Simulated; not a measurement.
# Simulated STM of Fe monolayer on Mg(0001), started ferromagnetic, part 2 of 2

Aim: Tersoff-Hamann images and vacuum spectra of Fe monolayer on Mg(0001), started ferromagnetic.

Plane-wave DFT, PBE, built-in PAW (the session's first sound run).

So far, work function, upper face (eV): step 2 (relaxing the slab) 4.11; step 3 (images and spectra) 4.06.

**4. The same run with other settings**

A run with a changed input: it repeats the earlier run that gave the images with kpoints.mp_grid.grid from [12, 24, 1] to [3, 6, 1]; its output block differs too.

The input, input.yaml:

```yaml
crystal:
  lattice:
    - [6.42, 0.0, 0.0]
    - [1.605, 2.7799415461, 0.0]
    - [0.0, 0.0, 27.3262558298]
  atoms:
    - { symbol: Mg, position: [0.0, 0.0, 0.3110561525] }
    - { symbol: Mg, position: [0.5, 0.0, 0.3110561525] }
    - { symbol: Mg, position: [0.33333333, 0.66666667, 0.4064413387] }
    - { symbol: Mg, position: [0.83333333, 0.66666667, 0.4064413387] }
    - { symbol: Mg, position: [-1.28e-08, 1.28e-08, 0.5035650019] }
    - { symbol: Mg, position: [0.4999999872, 1.28e-08, 0.5035650019] }
    - { symbol: Mg, position: [0.3333333428, 0.6666666572, 0.5998079226] }
    - { symbol: Mg, position: [0.8333333428, 0.6666666572, 0.5998079226] }
    - { symbol: Fe, position: [1.0e-09, -1.0e-09, 0.6749913809], spin: 3.0 }
    - { symbol: Fe, position: [0.500000001, -1.0e-09, 0.6749913809], spin: 3.0 }
magnetization:
  spin_polarized: true
kpoints:
  mp_grid: { grid: [3, 6, 1] }
hamiltonian:
  xc: pbe
scf:
  occupations: { method: fermi_dirac, width: 0.05 }
  convergence: { dr2_threshold: 1.0e-09 }
  n_extra_bands: 22
efield:
  axis: 3
  dipole_correction: true
  ramp_position: 0.97
  ramp_width: 0.06
output:
  band_densities: [{ e_range: [-0.7, 0] }, { e_range: [0, 0.7] }]
  write_potential: true
  write_density: true
  volumetric_format: npy
```

Launch:

```sh
dft run input.yaml --threads 4 --pin off --max-ram 6144MiB --backend cpu --events-out ev --progress --plain --runs-dir out
```

Run time: 22 s. Hardware: 4 threads of Intel Xeon Platinum 8375C at 2.90GHz (Ice Lake), shared host; peak memory 1.5 GiB.

| quantity | this run | earlier run | difference |
| --- | --- | --- | --- |
| work function, upper face (eV) | 4.063 | 4.062 | 1.0e-3 |
| work function, lower face (eV) | 3.681 | 3.736 | -0.055 |
| dipole along the normal (e·Å) | -0.03762 | -0.03210 | -0.0055 |
| total moment (μB) | 5.614 | 6.036 | -0.42 |
| decay constant at -0.7 V (Å⁻¹) | 1.086 | 1.078 | 0.0078 |
| corrugation at -0.7 V, setpoint from 2.5 Å (Å) | 0.1873 | 0.1412 | 0.046 |
| corrugation at -0.7 V, setpoint from 2.5 Å, polarised tip (Å) | 0.1573 | 0.1314 | 0.026 |
| decay constant at +0.7 V (Å⁻¹) | 1.029 | 1.020 | 0.0087 |
| corrugation at +0.7 V, setpoint from 2.5 Å (Å) | 0.07436 | 0.06866 | 0.0057 |

What moves beyond 0.01 in its unit (for the dipole 0.5 % and 5e-5 e·Å, for corrugations under 0.1 Å a tenth of their size): dipole along the normal (-0.00552 e·Å), total moment (-0.422 μB), work function, lower face (-0.055 eV), corrugation at -0.7 V, setpoint from 2.5 Å (+0.046 Å) and corrugation at -0.7 V, setpoint from 2.5 Å, polarised tip (+0.0259 Å).

The change shows in the results, which are not taken further.

**5. A changed input**

Another changed input: it repeats the earlier run that gave the images with scf.initial_density.chi_scale to 0.1 and kpoints.mp_grid.shift to [0.5, 0.5, 0.0]; its output block differs too.

input.yaml: that of step 4 with these lines changed.

```diff
@@ -19,3 +19,3 @@
 kpoints:
-  mp_grid: { grid: [3, 6, 1] }
+  mp_grid: { grid: [12, 24, 1], shift: [0.5, 0.5, 0.0] }
 hamiltonian:
@@ -26,2 +26,3 @@
   n_extra_bands: 22
+  initial_density: { chi_scale: 0.1 }
 efield:
```

The job ended after 22 min (4 threads; peak memory 5 GiB; 75 min of CPU time).

This step gave:

```
energy at zero smearing        : -24346.5187 eV
total moment                   : 5.987 μB
work function, upper face      : 4.066 eV
work function, lower face      : 3.734 eV
dipole along the normal        : -0.03269 e·Å
decay constant at -0.7 V       : 1.085 Å⁻¹
decay constant at +0.7 V       : 1.019 Å⁻¹
step between the vacuum levels : 0.3314 eV
```

Tip height over the top atom over a1 and a2. Constant current at the density 1.314e-03 e/Å^3, sample bias -0.7 V.

Values in Å, 12 rows by 16 columns, each cell a mean:
```
2.57 2.56 2.52 2.48 2.47 2.48 2.52 2.56 2.57 2.55 2.51 2.48 2.47 2.49 2.53 2.56
2.55 2.55 2.52 2.48 2.46 2.46 2.49 2.54 2.56 2.55 2.52 2.48 2.46 2.47 2.50 2.54
2.53 2.54 2.52 2.48 2.45 2.45 2.47 2.51 2.53 2.54 2.51 2.48 2.45 2.45 2.48 2.51
2.51 2.52 2.51 2.48 2.45 2.44 2.45 2.48 2.51 2.52 2.50 2.48 2.45 2.44 2.46 2.49
2.49 2.50 2.50 2.48 2.46 2.44 2.45 2.47 2.49 2.50 2.50 2.48 2.45 2.44 2.45 2.47
2.48 2.49 2.49 2.48 2.47 2.45 2.45 2.46 2.48 2.49 2.49 2.48 2.46 2.45 2.46 2.47
2.48 2.48 2.48 2.48 2.48 2.47 2.47 2.47 2.48 2.48 2.48 2.48 2.47 2.47 2.47 2.47
2.49 2.49 2.48 2.48 2.49 2.49 2.50 2.50 2.49 2.49 2.48 2.48 2.49 2.49 2.50 2.49
2.51 2.50 2.49 2.48 2.49 2.51 2.52 2.52 2.51 2.50 2.49 2.48 2.49 2.51 2.52 2.52
2.54 2.52 2.49 2.48 2.49 2.51 2.54 2.55 2.54 2.51 2.49 2.48 2.49 2.52 2.54 2.55
2.56 2.54 2.50 2.48 2.49 2.51 2.54 2.56 2.56 2.53 2.50 2.48 2.49 2.52 2.55 2.56
2.57 2.55 2.51 2.48 2.48 2.50 2.53 2.57 2.57 2.54 2.51 2.48 2.48 2.51 2.54 2.57
```
Columns: a1 from 0 to 0.978; rows upwards: a2 from 0 to 0.958.

Tip height over the top atom over a1 and a2. Constant current at the density 1.259e-03 e/Å^3, sample bias -0.7 V, tip polarisation 0.4 along the up spin.

Ten even steps from '0' (2.45 Å) to '9' (2.57 Å):
```
99863212468998642123689
99864211358998642113579
89864211247898642112468
88764200136788642101357
77764200135677642101246
66654200023567642100135
56653200013456542100124
45543200002345532100013
34443200001234432100012
23333210001233332100011
22332210001123322110011
12222211111122222111111
22222221111222222211112
22222222222222222222222
32222223333322222233333
43222223444432222234444
54322234555543222234555
65322234566654222245666
75432234677764322245677
86532234678875322245788
87542224689986432235789
98643224689987532235799
99753223579997532235799
99753223579998642124689
```
Columns: a1 from 0 to 0.978; rows upwards: a2 from 0 to 0.958.

Tip height over the top atom over a1 and a2. Constant current at the density 2.156e-03 e/Å^3, sample bias +0.7 V.

Values in Å, 12 rows by 16 columns, each cell a mean:
```
2.537 2.532 2.516 2.498 2.490 2.498 2.515 2.532 2.537 2.529 2.513 2.495 2.490 2.500 2.520 2.533
2.531 2.530 2.518 2.503 2.493 2.496 2.508 2.524 2.531 2.528 2.516 2.501 2.493 2.497 2.511 2.525
2.519 2.521 2.515 2.505 2.495 2.493 2.500 2.512 2.519 2.520 2.514 2.502 2.494 2.494 2.503 2.513
2.504 2.507 2.505 2.501 2.495 2.492 2.494 2.500 2.505 2.507 2.505 2.499 2.494 2.492 2.496 2.501
2.491 2.491 2.491 2.493 2.493 2.493 2.492 2.492 2.491 2.491 2.491 2.492 2.493 2.493 2.492 2.492
2.483 2.478 2.476 2.481 2.489 2.494 2.495 2.490 2.483 2.476 2.477 2.483 2.491 2.495 2.494 2.489
2.484 2.471 2.465 2.471 2.484 2.497 2.501 2.495 2.483 2.469 2.465 2.473 2.487 2.498 2.500 2.494
2.493 2.475 2.461 2.464 2.480 2.499 2.509 2.505 2.491 2.471 2.460 2.466 2.484 2.501 2.509 2.504
2.506 2.486 2.466 2.463 2.478 2.501 2.516 2.517 2.505 2.481 2.464 2.464 2.482 2.503 2.518 2.517
2.520 2.502 2.478 2.468 2.478 2.501 2.520 2.528 2.519 2.496 2.476 2.468 2.482 2.505 2.524 2.528
2.532 2.517 2.493 2.477 2.481 2.501 2.522 2.534 2.531 2.512 2.490 2.477 2.484 2.504 2.526 2.535
2.537 2.528 2.506 2.488 2.485 2.500 2.520 2.536 2.537 2.523 2.504 2.487 2.487 2.503 2.525 2.536
```
Columns: a1 from 0 to 0.978; rows upwards: a2 from 0 to 0.958.

Tip height over the top atom over a1 and a2. Constant current at the density 1.911e-03 e/Å^3, sample bias +0.7 V, tip polarisation 0.4 along the up spin.

Values in Å, 12 rows by 16 columns, each cell a mean:
```
2.553 2.545 2.520 2.494 2.482 2.494 2.519 2.545 2.552 2.540 2.516 2.491 2.483 2.498 2.526 2.546
2.543 2.542 2.523 2.500 2.484 2.488 2.507 2.532 2.543 2.539 2.521 2.496 2.483 2.490 2.513 2.534
2.527 2.530 2.519 2.501 2.485 2.482 2.494 2.515 2.527 2.528 2.517 2.498 2.483 2.484 2.498 2.516
2.507 2.511 2.507 2.497 2.485 2.480 2.484 2.497 2.507 2.511 2.506 2.495 2.483 2.480 2.487 2.498
2.488 2.491 2.491 2.488 2.484 2.481 2.481 2.485 2.488 2.491 2.490 2.487 2.483 2.480 2.481 2.485
2.477 2.474 2.473 2.476 2.481 2.485 2.485 2.482 2.477 2.473 2.473 2.478 2.482 2.485 2.484 2.481
2.478 2.466 2.460 2.465 2.479 2.491 2.495 2.489 2.477 2.464 2.460 2.468 2.482 2.492 2.495 2.488
2.490 2.471 2.455 2.458 2.476 2.498 2.508 2.504 2.489 2.466 2.455 2.461 2.480 2.500 2.509 2.504
2.509 2.486 2.461 2.457 2.475 2.503 2.520 2.523 2.508 2.479 2.459 2.459 2.480 2.506 2.523 2.522
2.529 2.506 2.475 2.462 2.475 2.505 2.529 2.539 2.528 2.499 2.472 2.463 2.480 2.509 2.533 2.538
2.545 2.525 2.493 2.473 2.477 2.504 2.531 2.549 2.544 2.518 2.489 2.472 2.481 2.508 2.537 2.549
2.553 2.539 2.509 2.484 2.480 2.500 2.529 2.551 2.553 2.533 2.505 2.482 2.482 2.504 2.535 2.551
```
Columns: a1 from 0 to 0.978; rows upwards: a2 from 0 to 0.958.

Site moment by atom:

| atom | site moment (μB) |
| --- | --- |
| Mg1 | 0.00 |
| Mg2 | 0.00 |
| Mg3 | 0.00 |
| Mg4 | 0.00 |
| Mg5 | 0.00 |
| Mg6 | 0.00 |
| Mg7 | -0.04 |
| Mg8 | -0.04 |
| Fe9 | 3.04 |
| Fe10 | 3.04 |

| quantity | this run | earlier run | difference |
| --- | --- | --- | --- |
| work function, upper face (eV) | 4.066 | 4.062 | 0.0039 |
| work function, lower face (eV) | 3.734 | 3.736 | -0.0022 |
| dipole along the normal (e·Å) | -0.03269 | -0.03210 | -6.0e-4 |
| total moment (μB) | 5.987 | 6.036 | -0.049 |
| decay constant at -0.7 V (Å⁻¹) | 1.085 | 1.078 | 0.0073 |
| corrugation at -0.7 V, setpoint from 2.5 Å (Å) | 0.1332 | 0.1412 | -0.0080 |
| corrugation at -0.7 V, setpoint from 2.5 Å, polarised tip (Å) | 0.1260 | 0.1314 | -0.0053 |
| decay constant at +0.7 V (Å⁻¹) | 1.019 | 1.020 | -5.0e-4 |
| corrugation at +0.7 V, setpoint from 2.5 Å (Å) | 0.08101 | 0.06866 | 0.012 |

What moves beyond 0.01 in its unit (for the dipole 0.5 % and 5e-5 e·Å, for corrugations under 0.1 Å a tenth of their size): dipole along the normal (-0.000595 e·Å), total moment (-0.0489 μB) and corrugation at +0.7 V, setpoint from 2.5 Å (+0.0124 Å).

**6. Summary of results**

```
work function                                                         : 4.06 eV
filled states, sample bias -0.2 V, setpoint the mean density at 2.5 Å : corrugation 0.10 Å, highest over Fe
filled states, sample bias -0.2 V, setpoint the mean density at 4 Å   : corrugation 0.011 Å, highest over Fe
filled states, sample bias -0.7 V, setpoint the mean density at 2.5 Å : corrugation 0.14 Å, highest over Fe
filled states, sample bias -0.7 V, setpoint the mean density at 4 Å   : corrugation 0.020 Å, highest over Fe
filled states, sample bias -1.5 V, setpoint the mean density at 2.5 Å : corrugation 0.12 Å, highest over Fe
filled states, sample bias -1.5 V, setpoint the mean density at 4 Å   : corrugation 0.018 Å, highest over Fe
empty states, sample bias +0.2 V, setpoint the mean density at 2.5 Å  : corrugation 0.033 Å, highest over Fe
empty states, sample bias +0.2 V, setpoint the mean density at 4 Å    : corrugation 0.0047 Å, too flat to name a site
empty states, sample bias +0.7 V, setpoint the mean density at 2.5 Å  : corrugation 0.069 Å, highest over Fe
empty states, sample bias +0.7 V, setpoint the mean density at 4 Å    : corrugation 0.0073 Å, too flat to name a site
empty states, sample bias +1.5 V, setpoint the mean density at 2.5 Å  : corrugation 0.13 Å, highest over Fe
empty states, sample bias +1.5 V, setpoint the mean density at 4 Å    : corrugation 0.021 Å, highest over Fe
```

**Reading.** The bright spots lie over Fe in the filled states and over Fe in the empty states, with corrugations from 0.0047 to 0.14 Å. Between 3 and 5 Å the density falls as exp(−2κz) with κ from 0.96 to 1.10 Å⁻¹, so the current drops by a factor of 6.8 to 9.1 per ångström. A spin-polarised tip changes the corrugation; over all biases run the largest change is from 0.069 to 0.093 Å. The Tersoff-Hamann model takes an s-wave tip and leaves out forces between tip and sample. Images nearer than 3 Å are at the edge of what it can describe. The in-plane cell was held at the value typed in, not relaxed. The magnetic order is the one reached from the typed start; other orders were not compared.

[Logs are printed without paths, hosts, clocks, repeated set-up lines and the standing remarks that a program may print on its own settings, such as how far it seeks lower states.]

[Hosts, paths, dates, database ids (printed as entryN), source tags and the programs' standing remarks are cut or masked in the printed files.]
